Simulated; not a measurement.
# Vibrations of species on Si(100)-2x1 dimers, part 2 of 2

Aim: bond lengths and vibrational modes of species bound on Si(100)-2x1 dimers.

DFT PBE, scalar-relativistic, plane waves, PAW; PAW set soft_1.

So far. Step 2 (Relaxation of the host): The forces vanish by symmetry. Step 3 (Letting the atoms settle: Br on both atoms of the dimer): The largest force component left on a free atom is 0.46 meV/Å.

## Step 4: Modes of the chosen sites: Br on both atoms of the dimer

Only 6 sites are displaced (4 Si and 2 Br), with their periodic images, and all others stay at rest. This gives the modes that are localised on these sites for less work than the whole matrix.

File input.yaml:

```yaml
crystal:
  lattice:
    - [7.7354058354, 0.0, 0.0]
    - [0.0, 3.8677029177, 0.0]
    - [0.0, 0.0, 46.0293956659]
  atoms:
    - { symbol: Si, position: [0.0, 0.0, 0.1823731179] }
    - { symbol: Si, position: [0.5, 0.0, 0.1823731179] }
    - { symbol: Si, position: [0.25, 0.0, 0.212081095] }
    - { symbol: Si, position: [0.75, 0.0, 0.212081095] }
    - { symbol: Si, position: [0.2461045566, 0.5, 0.2416947124] }
    - { symbol: Si, position: [0.7538954434, 0.5, 0.2416947124] }
    - { symbol: Si, position: [0.0, 0.5, 0.2730176248] }
    - { symbol: Si, position: [0.5, 0.5, 0.2696487821] }
    - { symbol: Si, position: [0.0, 0.0, 0.3035238631] }
    - { symbol: Si, position: [0.5, 0.0, 0.2985359853] }
    - { symbol: Si, position: [0.2622302592, 0.0, 0.3308343055] }
    - { symbol: Si, position: [0.7377697408, 0.0, 0.3308343055] }
    - { symbol: Si, position: [0.3431666254, 0.5, 0.3571844433] }
    - { symbol: Si, position: [0.6568333746, 0.5, 0.3571844433] }
    - { symbol: H, position: [0.0, 0.317043, 0.1635303214] }
    - { symbol: H, position: [0.0, 0.682957, 0.1635303214] }
    - { symbol: H, position: [0.5, 0.317043, 0.1635303214] }
    - { symbol: H, position: [0.5, 0.682957, 0.1635303214] }
    - { symbol: Br, position: [0.2491656295, 0.5, 0.4031741881] }
    - { symbol: Br, position: [0.7508343705, 0.5, 0.4031741881] }
  periodic: [true, true, false]
kpoints:
  mp_grid: { grid: [4, 8, 1] }
hamiltonian:
  xc: pbe
  pseudopotentials: { kind: paw, paw: { folder: soft_1 } }
scf:
  occupations: { method: gaussian, width: 0.03 }
output:
  eigenvalues: true
phonons:
  method: fd
  supercell: [1, 1, 1]
  displaced_sites: [10, 11, 12, 13, 18, 19]
  rigid_motions: translations
```

Launch:

```bash
$ dft run input.yaml --threads 8 --pin off --max-ram 20480MiB --backend cpu --events-out ev --progress --plain --runs-dir out
```

Numbers of over 12 decimals in the logs are rounded to 6 here.

Log:

```text
[...]
Crystal: 20 atoms, lattice volume = 1377.119 Å³
Basis set: ecut = 420 eV, 26997 PW (Γ), exchange–correlation on 108×54×640 points (8 copies of the dense FFT grid, shifted against one another)
Bands: 57, of which v1, the nominal top of the filled ones, is band 37 counted from 1 (36 counted from 0)
Symmetry: 4 space group operations
k-points: 15 of 32
[...]
SCF iter   1: F=—  HF=-14534.314835 eV  |F-HF|=—  |Δ(HF+E_count)|=         —  Δρ=2.68e-2  dr2=9.34e0  ethr=3.10e-3  ⟨swp⟩=11.5  Hψ=6429  notcnv=0  defer=65
[...]
SCF iter  16: F=-14531.824572 eV  HF=-14531.824572 eV  |F-HF|=2.33e-10  |Δ(HF+E_count)|=  4.18e-10  Δρ=3.07e-8  dr2=5.16e-11  ethr=1.00e-12  ⟨swp⟩=26.5  Hψ=7861  notcnv=0
SCF 1 converged in 16 iterations: F = -14531.824572 eV  dr2 = 5.16e-11
[...]
Symmetry: 2 space group operations
k-points: 15 of 32 (time reversal used)
[...]
SCF iter   9: F=-14531.824564 eV  HF=-14531.824564 eV  |F-HF|=4.18e-11  |Δ(HF+E_count)|=  3.09e-11  Δρ=1.35e-8  dr2=3.59e-12  ethr=1.00e-12  ⟨swp⟩=8.1  Hψ=4902  notcnv=0
SCF 2 converged in 9 iterations: F = -14531.824564 eV  dr2 = 3.59e-12
[...]
SCF iter   8: F=-14531.824564 eV  HF=-14531.824564 eV  |F-HF|=1.46e-11  |Δ(HF+E_count)|=  2.91e-11  Δρ=1.33e-8  dr2=3.40e-12  ethr=1.00e-12  ⟨swp⟩=7.1  Hψ=4708  notcnv=0
SCF 3 converged in 8 iterations: F = -14531.824564 eV  dr2 = 3.40e-12
Symmetry: 1 space group operations
k-points: 18 of 32 (time reversal used)
[...]
SCF iter  10: F=-14531.824552 eV  HF=-14531.824552 eV  |F-HF|=1.80e-10  |Δ(HF+E_count)|=  6.55e-11  Δρ=6.06e-9  dr2=5.99e-13  ethr=1.00e-12  ⟨swp⟩=8.1  Hψ=5405  notcnv=0
SCF 4 converged in 10 iterations: F = -14531.824552 eV  dr2 = 5.99e-13
[...]
SCF iter   8: F=-14531.824553 eV  HF=-14531.824553 eV  |F-HF|=7.28e-12  |Δ(HF+E_count)|=  5.82e-11  Δρ=9.15e-9  dr2=2.77e-12  ethr=1.00e-12  ⟨swp⟩=8.2  Hψ=5277  notcnv=0
SCF 5 converged in 8 iterations: F = -14531.824553 eV  dr2 = 2.77e-12
[...]
SCF iter  10: F=-14531.824529 eV  HF=-14531.824529 eV  |F-HF|=1.82e-11  |Δ(HF+E_count)|=  4.37e-11  Δρ=8.71e-9  dr2=2.05e-12  ethr=1.00e-12  ⟨swp⟩=8.3  Hψ=4575  notcnv=0
SCF 6 converged in 10 iterations: F = -14531.824529 eV  dr2 = 2.05e-12
[...]
SCF iter   8: F=-14531.824529 eV  HF=-14531.824529 eV  |F-HF|=1.27e-11  |Δ(HF+E_count)|=  2.73e-11  Δρ=1.22e-8  dr2=2.18e-12  ethr=1.00e-12  ⟨swp⟩=8.7  Hψ=4568  notcnv=0
SCF 7 converged in 8 iterations: F = -14531.824529 eV  dr2 = 2.18e-12
[...]
SCF iter  10: F=-14531.824533 eV  HF=-14531.824533 eV  |F-HF|=8.37e-11  |Δ(HF+E_count)|=  3.64e-12  Δρ=4.57e-9  dr2=1.02e-12  ethr=1.00e-12  ⟨swp⟩=7.1  Hψ=4443  notcnv=0
SCF 8 converged in 10 iterations: F = -14531.824533 eV  dr2 = 1.02e-12
[...]
SCF iter   7: F=-14531.824533 eV  HF=-14531.824533 eV  |F-HF|=6.73e-11  |Δ(HF+E_count)|=  2.73e-11  Δρ=1.63e-8  dr2=5.10e-12  ethr=1.00e-12  ⟨swp⟩=7.9  Hψ=5849  notcnv=0
SCF 9 converged in 7 iterations: F = -14531.824533 eV  dr2 = 5.10e-12
[...]
SCF iter  10: F=-14531.824537 eV  HF=-14531.824537 eV  |F-HF|=7.28e-12  |Δ(HF+E_count)|=  4.37e-11  Δρ=6.52e-9  dr2=1.63e-12  ethr=1.00e-12  ⟨swp⟩=8.3  Hψ=4540  notcnv=0
SCF 10 converged in 10 iterations: F = -14531.824537 eV  dr2 = 1.63e-12
[...]
SCF iter   7: F=-14531.824534 eV  HF=-14531.824534 eV  |F-HF|=2.73e-11  |Δ(HF+E_count)|=  1.18e-10  Δρ=8.86e-9  dr2=3.98e-12  ethr=1.00e-12  ⟨swp⟩=8.9  Hψ=4691  notcnv=0
SCF 11 converged in 7 iterations: F = -14531.824534 eV  dr2 = 3.98e-12
[...]
SCF iter  10: F=-14531.824526 eV  HF=-14531.824526 eV  |F-HF|=7.46e-11  |Δ(HF+E_count)|=  1.27e-11  Δρ=6.31e-9  dr2=1.57e-12  ethr=1.00e-12  ⟨swp⟩=8.3  Hψ=5428  notcnv=0
SCF 12 converged in 10 iterations: F = -14531.824526 eV  dr2 = 1.57e-12
[...]
SCF iter   8: F=-14531.824524 eV  HF=-14531.824524 eV  |F-HF|=0.00e0  |Δ(HF+E_count)|=  2.00e-11  Δρ=6.03e-9  dr2=9.03e-13  ethr=1.00e-12  ⟨swp⟩=6.9  Hψ=4360  notcnv=0
SCF 13 converged in 8 iterations: F = -14531.824524 eV  dr2 = 9.03e-13
SCF converged after 16 iterations
Free energy (F): -14531.824572 eV
[...]
Internal energy: -14531.824572 eV  (E = F + TS)
E sigma→0 (E₀):  -14531.824572 eV
Fermi energy:    -4.735170 eV
[...]
--- Forces (eV/Å), atoms counted from 1 ---
  atom   1  Si     0.00000000     0.00000000     0.09032374
  atom   2  Si     0.00000000     0.00000000     0.18239504
  atom   3  Si    -0.21024619     0.00000000    -0.15632116
  atom   4  Si     0.21024619     0.00000000    -0.15632116
  atom   5  Si     0.00000818     0.00000000     0.00015646
  atom   6  Si    -0.00000818     0.00000000     0.00015646
  atom   7  Si     0.00000000     0.00000000    -0.00002636
  atom   8  Si     0.00000000     0.00000000    -0.00033814
  atom   9  Si     0.00000000     0.00000000    -0.00000315
  atom  10  Si     0.00000000     0.00000000     0.00000936
  atom  11  Si    -0.00010105     0.00000000    -0.00000206
  atom  12  Si     0.00010105     0.00000000    -0.00000206
  atom  13  Si     0.00045727     0.00000000     0.00042204
  atom  14  Si    -0.00045727     0.00000000     0.00042204
  atom  15  H      0.00000000    -0.58622871    -0.00012967
  atom  16  H      0.00000000     0.58622871    -0.00012967
  atom  17  H      0.00000000    -0.57832108     0.01998202
  atom  18  H      0.00000000     0.57832108     0.01998202
  atom  19  Br     0.00002565     0.00000000    -0.00028780
  atom  20  Br    -0.00002565     0.00000000    -0.00028780
  max |Σ_I F_I| component: 1.86e-7 eV/Å
--- Band table (eV; the first three rows and the last of 15) ---
  k-point 0: bands = [... 33 lower, -5.7800, -5.5413, -5.5058, -5.3567, -4.2181, -3.9622, -3.5507, -3.0732, ... 16 higher]
  k-point 1: bands = [... 33 lower, -6.0048, -5.9539, -5.6050, -5.5331, -3.7883, -3.2315, -3.0361, -2.5523, ... 16 higher]
  k-point 2: bands = [... 33 lower, -6.2822, -6.2360, -5.9148, -5.5689, -3.4099, -3.1464, -2.9781, -2.9327, ... 16 higher]
  k-point 14: bands = [... 33 lower, -7.0205, -6.7103, -6.6603, -6.3130, -3.4160, -3.3809, -3.3043, -3.0069, ... 16 higher]
  ° read free of the cell's end (the report's vacuum.weakly_bound_levels)
--- Phonons: 12 displaced members + reference (amplitude 0.0025 Å, Σ member SCF iterations 105) ---
  symmetry images taken by strict's conditions (phonons.symmetry_images: auto; settled by no image being taken that strict refuses)
  force constants formed among 6 of 20 sites (Si 10, Si 11, Si 12, Si 13, Br 18, Br 19); the other 14 at rest. The modes move the named sites alone.
  the frequencies, the zero-point energy and the sums are of the block with the acoustic sum rule laid on its rows. Row sums over every site: 1.6e-4 eV/Å² at the most
  transpose residual: 1.6e-4 eV/Å²
  largest component of a force at the reference: 4.6e-4 eV/Å on a named site, 5.9e-1 eV/Å on a site at rest
  frequencies among the named sites at Γ of the cell (cm⁻¹): 33.09 37.66 40.64 71.63 90.11 97.99 106.55 122.29 186.92 314.46 317.15 342.64 370.82 448.67 464.25 477.27 483.40 488.73
  unstable modes among the named sites: 0
  frequencies as built, with no sum rule (cm⁻¹): 33.09 37.65 40.63 71.63 90.11 97.99 106.55 122.29 186.92 314.46 317.15 342.64 370.82 448.67 464.25 477.27 483.40 488.73
  zero-point energy: 0.278608 eV/cell   skipped modes (ω ≤ 0): 0
  not written: the harmonic force-constant file, the file of eigenvectors (these modes' are written with the force constants), the density of states and the dispersion, which are of every site
```

Elapsed: 6.1 min, on 8 threads of Arm Neoverse N1, shared host; peak memory 3.8 GiB.

The other atoms of the cell are at rest; shares are of the kinetic energy, a minus sign marks an imaginary mode, and where like sites share a mode the one named is one choice of several. Modes of the displaced sites:

```tsv
mode	frequency (cm⁻¹)	share of Si (%)	share of Br (%)	site with the largest share	its share (%)
1	33.1	3	97	Br20	49
2	37.7	1	99	Br19	50
3	40.6	3	97	Br20	49
4	71.6	0	100	Br19	50
5	90.1	97	3	Si14	26
6	98.0	24	76	Br20	38
7	106.5	29	71	Br19	36
8	122.3	99	1	Si11	26
9	186.9	91	9	Si13	35
10	314.5	92	8	Si12	44
11	317.1	88	12	Si11	28
12	342.6	100	0	Si12	46
13	370.8	91	9	Si11	30
14	448.7	97	3	Si14	35
15	464.2	100	0	Si12	27
16	477.3	94	6	Si13	34
17	483.4	100	0	Si13	26
18	488.7	90	10	Si14	34
```

The same force constants with another mass on the added atoms, against the natural mean mass; listed are the real modes with at least half of their motion on these atoms, followed through small steps of mass, less those that pass through avoided crossings, where the squared overlap of new and old mass-weighted patterns is under 0.8. Modes after a change of mass:

```tsv
substitution	mode	frequency (cm⁻¹)	after (cm⁻¹)	ratio
81Br	1	33.1	32.9	1.006
81Br	2	37.7	37.4	1.006
81Br	3	40.6	40.4	1.006
81Br	4	71.6	71.2	1.006
81Br	6	98.0	97.5	1.005
81Br	7	106.5	106.1	1.004
```

The highest mode of the block lies at 488.7 cm⁻¹; the acoustic sum rule moved it by 0.0 cm⁻¹.

## Step 5: Relaxation in the fixed cell: H and SH on one dimer

The slab carries H and SH on one dimer. Its plane takes the lattice constant of the bulk relaxed at this level. The lowest layers and the H atoms that close the back face are held, and the other atoms relax. The program lengthens the typed cell of 26.0 Å along the normal to 45.8 Å, as its cut-off of the electrostatics needs, and moves no atom.

System of this step: H and SH on one dimer on Si(100)-2x1 dimers. The cell holds 21 atoms: 14 Si, 6 H and 1 S. Cell: a = 7.735 Å, b = 3.868 Å, c = 45.783 Å, α = 90.0°, β = 90.0°, γ = 90.0°. It derives from Si. Vacuum lies along c.

File input.yaml:

```yaml
crystal:
  lattice:
    - [7.7354058354, 0.0, 0.0]
    - [0.0, 3.8677029177, 0.0]
    - [0.0, 0.0, 26.0456656297]
  atoms:
    - { symbol: Si, position: [0.0, 0.0, 0.3223] }
    - { symbol: Si, position: [0.5, 0.0, 0.3223] }
    - { symbol: Si, position: [0.25, 0.0, 0.374802] }
    - { symbol: Si, position: [0.75, 0.0, 0.374802] }
    - { symbol: Si, position: [0.25, 0.5, 0.427304] }
    - { symbol: Si, position: [0.75, 0.5, 0.427304] }
    - { symbol: Si, position: [0.0, 0.5, 0.479805] }
    - { symbol: Si, position: [0.5, 0.5, 0.479805] }
    - { symbol: Si, position: [0.0, 0.0, 0.532307] }
    - { symbol: Si, position: [0.5, 0.0, 0.532307] }
    - { symbol: Si, position: [0.25, 0.0, 0.584808] }
    - { symbol: Si, position: [0.75, 0.0, 0.584808] }
    - { symbol: Si, position: [0.346175, 0.5, 0.63153] }
    - { symbol: Si, position: [0.653825, 0.5, 0.63153] }
    - { symbol: H, position: [0.0, 0.317043, 0.289] }
    - { symbol: H, position: [0.0, 0.682957, 0.289] }
    - { symbol: H, position: [0.5, 0.317043, 0.289] }
    - { symbol: H, position: [0.5, 0.682957, 0.289] }
    - { symbol: H, position: [0.285213, 0.5, 0.684389] }
    - { symbol: S, position: [0.745478, 0.5, 0.711] }
    - { symbol: H, position: [0.917136, 0.5, 0.701684] }
  periodic: [true, true, false]
kpoints:
  mp_grid: { grid: [4, 8, 1] }
hamiltonian:
  xc: pbe
  pseudopotentials: { kind: paw, paw: { folder: soft_1 } }
scf:
  occupations: { method: gaussian, width: 0.03 }
output:
  forces: true
  eigenvalues: true
relax:
  adjacent_minimum: "off"
  f_tol: 0.003
  max_steps: 120
  constraints: [{ sites: [0, 1, 2, 3, 14, 15, 16, 17] }]
```

Log:

```text
[...]
Crystal: 21 atoms, lattice volume = 1369.734 Å³
Basis set: ecut = 420 eV, 26857 PW (Γ), exchange–correlation on 108×54×640 points (8 copies of the dense FFT grid, shifted against one another)
Bands: 55, of which v1, the nominal top of the filled ones, is band 34 counted from 1 (33 counted from 0)
Symmetry: 2 space group operations
[...]
k-points: 15 of 32 (time reversal used)
[...]
- { symbol: Si, position: [0.343554, 0.5, 0.359134] }
    - { symbol: Si, position: [0.656158, 0.5, 0.359695] }
    - { symbol: H, position: [0.0, 0.317043, 0.164412] }
    - { symbol: H, position: [0.0, 0.682957, 0.164412] }
    - { symbol: H, position: [0.5, 0.317043, 0.164412] }
    - { symbol: H, position: [0.5, 0.682957, 0.164412] }
    - { symbol: H, position: [0.274574, 0.5, 0.389864] }
    - { symbol: S, position: [0.729442, 0.5, 0.405302] }
    - { symbol: H, position: [0.902083, 0.5, 0.400265] }
[key lines of the parts left out:]
SCF converged after 6 iterations
Free energy (F): -9897.828725 eV
Fermi energy:    -4.453172 eV
```

Wall time 4.6 min (8 threads); peak memory 3.4 GiB; 36 min of CPU time.

Relaxation path:

```tsv
step	energy less that of the first step (eV)	largest force component (eV/Å)
1	0.0000	1.0756
2	-0.1478	0.6761
3	-0.2117	0.3611
4	-0.2150	0.2449
5	-0.2179	0.0307
6	-0.2182	0.0166
7	-0.2183	0.0014
8	-0.2184	0.0022
9	-0.2184	0.0006
```

Forces are held to the 2 operations that the run works with; a distortion that breaks them can't arise in this run.

The atoms that moved most (Å):

```tsv
atom	dx	dy	dz	length
Si10	0.001	0.000	-0.136	0.136
S20	-0.124	0.000	0.037	0.130
H21	-0.116	0.000	0.049	0.126
Si9	-0.004	0.000	0.118	0.118
Si12	-0.112	0.000	0.001	0.112
Si11	0.110	0.000	-0.008	0.110
Si8	0.001	0.000	-0.092	0.092
H19	-0.082	0.000	0.024	0.086
```

This step gave:

| Property | Result |
| --- | --- |
| gap on the k-mesh | 0.9560 eV |

The largest force component left on a free atom is 0.65 meV/Å.

## Step 6: Modes of the chosen sites: H and SH on one dimer

Only 7 sites are displaced (4 Si, 2 H and 1 S), with their periodic images, and all others stay at rest. This gives the modes that are localised on these sites for less work than the whole matrix.

File input.yaml:

```yaml
crystal:
  lattice:
    - [7.7354058354, 0.0, 0.0]
    - [0.0, 3.8677029177, 0.0]
    - [0.0, 0.0, 45.7825417915]
  atoms:
    - { symbol: Si, position: [0.0, 0.0, 0.1833563123] }
    - { symbol: Si, position: [0.5, 0.0, 0.1833563123] }
    - { symbol: Si, position: [0.25, 0.0, 0.2132246745] }
    - { symbol: Si, position: [0.75, 0.0, 0.2132246745] }
    - { symbol: Si, position: [0.2458242341, 0.5, 0.2429963187] }
    - { symbol: Si, position: [0.7542803659, 0.5, 0.2429962661] }
    - { symbol: Si, position: [-5.1749e-06, 0.5, 0.2746436059] }
    - { symbol: Si, position: [0.5000913719, 0.5, 0.2709505889] }
    - { symbol: Si, position: [-0.0005031045, 0.0, 0.3054055906] }
    - { symbol: Si, position: [0.5001656305, 0.0, 0.2998636505] }
    - { symbol: Si, position: [0.2641936391, 0.0, 0.3325327325] }
    - { symbol: Si, position: [0.735492058, 0.0, 0.3327278672] }
    - { symbol: Si, position: [0.3435543843, 0.5, 0.3591340728] }
    - { symbol: Si, position: [0.6561578493, 0.5, 0.3596946907] }
    - { symbol: H, position: [0.0, 0.317043, 0.1644119586] }
    - { symbol: H, position: [0.0, 0.682957, 0.1644119586] }
    - { symbol: H, position: [0.5, 0.317043, 0.1644119586] }
    - { symbol: H, position: [0.5, 0.682957, 0.1644119586] }
    - { symbol: H, position: [0.2745735471, 0.5, 0.3898640023] }
    - { symbol: S, position: [0.7294415161, 0.5, 0.4053016662] }
    - { symbol: H, position: [0.9020834101, 0.5, 0.4002647357] }
  periodic: [true, true, false]
kpoints:
  mp_grid: { grid: [4, 8, 1] }
hamiltonian:
  xc: pbe
  pseudopotentials: { kind: paw, paw: { folder: soft_1 } }
scf:
  occupations: { method: gaussian, width: 0.03 }
output:
  eigenvalues: true
phonons:
  method: fd
  supercell: [1, 1, 1]
  displaced_sites: [10, 11, 12, 13, 18, 19, 20]
  rigid_motions: translations
```

Log:

```text
[...]
Crystal: 21 atoms, lattice volume = 1369.734 Å³
Basis set: ecut = 420 eV, 26857 PW (Γ), exchange–correlation on 108×54×640 points (8 copies of the dense FFT grid, shifted against one another)
Bands: 55, of which v1, the nominal top of the filled ones, is band 34 counted from 1 (33 counted from 0)
Symmetry: 2 space group operations
k-points: 15 of 32 (time reversal used)
[...]
k-point 14: bands = [... 30 lower, -6.8986, -6.8214, -6.7540, -6.2684, -3.1864, -3.1276, -3.0650, -2.8385, ... 17 higher]
  ° read free of the cell's end (the report's vacuum.weakly_bound_levels)
[...]
transpose residual: 1.7e-4 eV/Å²
[...]
unstable modes among the named sites: 1
[...]
zero-point energy: 0.666116 eV/cell   skipped modes (ω ≤ 0): 1, of them read as no rigid motion or as one in doubt: 1 (1.000e0 modes/cell left out, lowest -135.09 cm⁻¹)
[...]
[key lines of the parts left out:]
SCF converged after 16 iterations
Free energy (F): -9897.828725 eV
Fermi energy:    -4.453171 eV
```

The job ended after 13 min (8 threads; peak memory 3.7 GiB).

The other atoms of the cell are at rest; shares are of the kinetic energy, a minus sign marks an imaginary mode, and where like sites share a mode the one named is one choice of several. Modes of the displaced sites:

```tsv
mode	frequency (cm⁻¹)	share of Si (%)	share of H (%)	share of S (%)	site with the largest share	its share (%)
1	-135.1	0	100	0	H21	100
2	59.7	6	4	89	S20	89
3	70.6	15	0	85	S20	85
4	94.0	85	0	14	Si14	23
5	123.5	99	1	0	Si11	27
6	135.1	50	2	48	S20	48
7	152.4	90	4	6	Si13	42
8	197.6	93	3	4	Si13	59
9	331.4	92	1	7	Si12	49
10	342.9	100	0	0	Si12	56
11	351.7	92	4	3	Si11	37
12	412.1	90	2	8	Si12	31
13	445.2	95	4	1	Si11	48
14	453.7	93	7	0	Si11	38
15	472.3	97	3	0	Si14	37
16	514.3	67	9	25	Si14	56
17	596.5	11	89	0	H19	89
18	602.1	17	82	1	H19	82
19	707.5	4	91	5	H21	91
20	2094.0	3	97	0	H19	97
21	2588.6	0	97	3	H21	97
```

The same force constants with another mass on the added atoms, against the natural mean mass; listed are the real modes with at least half of their motion on these atoms, followed through small steps of mass, less those that pass through avoided crossings, where the squared overlap of new and old mass-weighted patterns is under 0.8. Modes after a change of mass:

```tsv
substitution	mode	frequency (cm⁻¹)	after (cm⁻¹)	ratio
D for H	20	2094.0	1506.4	1.39
D for H	21	2588.6	1858.8	1.393
34S	2	59.7	58.2	1.026
34S	3	70.6	68.9	1.025
```

The highest mode of the block lies at 2588.6 cm⁻¹; the acoustic sum rule moved it by 0.0 cm⁻¹. The block has 1 imaginary mode, 135i cm⁻¹, so this structure is not a minimum.

## Step 7: All members side by side

The members are set side by side.

The anchoring bond is the shortest distance from the first added atom to the slab, and like atoms elsewhere in the cell can differ; degenerate modes stand as often as they occur. The species side by side:

```tsv
species	coverage (monolayer)	anchoring bond	its length (Å)	highest level (cm⁻¹)	second (cm⁻¹)	third (cm⁻¹)
Br on both atoms of the dimer	1	Br-Si	2.238	488.7	483.4	477.3
H and SH on one dimer	1	H-Si	1.505	2589	2094	707.5
```

## Step 8: Results

```yaml
highest_mode_of_the_block_of_6_sites_br_on_both_atoms_of_the_dimer: 488.7 cm⁻¹
highest_mode_of_the_block_of_7_sites_h_and_sh_on_one_dimer: 2588.6 cm⁻¹
```

The block has imaginary modes with H and SH on one dimer: the structure there is a saddle held by symmetry, a lower one exists, and its modes can differ widely from these. With Br on both atoms of the dimer the highest mode of the block lies at 489 cm⁻¹, 90 % on Si and 10 % on Br. With H and SH on one dimer the highest mode of the block lies at 2589 cm⁻¹, 97 % on H. With all atoms beyond the displaced ones at rest, modes that spread into the slab are only rough; stretches of light atoms, well above the modes of the substrate atoms, are the least affected. Periodic images of the cell move in phase at the zone centre; where a cell holds several like groups, their modes come as in-phase and out-of-phase combinations. The H atoms on the back face are held at typed positions, closer to each other than they would relax to, which bears on the gap of the slab more than on the modes of the front face. Modes of hydrogen are strongly anharmonic, so measured lines can lie well away from these harmonic values. These are harmonic frequencies at zero temperature: anharmonic shifts, linewidths and thermal expansion are left out.

[Logs are printed without paths, hosts, clocks, repeated set-up lines and the standing remarks that a program may print on its own settings, such as how far it seeks lower states.]

[Hosts, paths, dates, database ids (printed as entryN), source tags and the programs' standing remarks are cut or masked in the printed files.]
